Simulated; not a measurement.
# Calculated records

```xyz
6
Lattice="4.900 0.000 0.000 0.000 4.900 0.000 0.000 0.000 4.900" Properties=species:S:1:pos:R:3 pbc="T T T" subject="Lattice dynamics of Be2Ge (model cell, started as cuprite)" method="DFT LDA, scalar-relativistic, plane waves, PAW" program="unnamed code" settings_of_one_run="cutoff 420 eV, 6×6×6 k-mesh, 2×2×2 q-mesh, fixed occupations" cost="3 runs, 1.7 min in all on 8 threads of Arm Neoverse V2, shared host (the runs of this entry)" notes="The structure was built from a prototype and need not be the compound’s stable phase. In doubt: the program warns that the response may not be converged on this k-mesh (in some of the runs), which bears on the force constants and all frequencies. The program’s warnings: field response mesh resolution, phonon interpolation lacks quadrupole term and vibrations at or below zero. The program warns that the interpolation holds no quadrupole term, so branches close to Γ can be off in this crystal. The starting cell was built on a prototype and not taken from a measurement, so the phase need not exist. With the macroscopic field of the longitudinal modes the top of the zone-centre spectrum lies at 755 cm⁻¹, against 734 cm⁻¹ without it. These are harmonic frequencies at zero temperature: anharmonic shifts, linewidths and thermal expansion are left out." space_group_after_relaxation_within_0p01_a="Pn-3m" volume_per_atom="19.6 Å³" gap_on_the_k_mesh="0.436 eV" highest_optical_mode_at_the_zone_centre_no_lo_to_term="734 cm⁻¹" top_of_the_zone_centre_spectrum_with_the_field="755 cm⁻¹" lowest_optical_zone_centre_mode="-76.0 cm⁻¹" lowest_mode_on_the_q_mesh_acoustic_modes_at_gamma_apart="-76.0 cm⁻¹" highest_frequency_on_the_path_or_at_a_solved_wavevector="755 cm⁻¹" imaginary_modes_on_the_2x2x2_q_mesh="yes"
Ge    0.000    0.000    0.000
Ge    2.450    2.450    2.450
Be    1.225    1.225    1.225
Be    3.675    3.675    1.225
Be    3.675    1.225    3.675
Be    1.225    3.675    3.675
```

[Logs are printed without paths, hosts, clocks, repeated set-up lines and the standing remarks that a program may print on its own settings, such as how far it seeks lower states.]

[Hosts, paths, dates, database ids (printed as entryN), source tags and the programs' standing remarks are cut or masked in the printed files.]
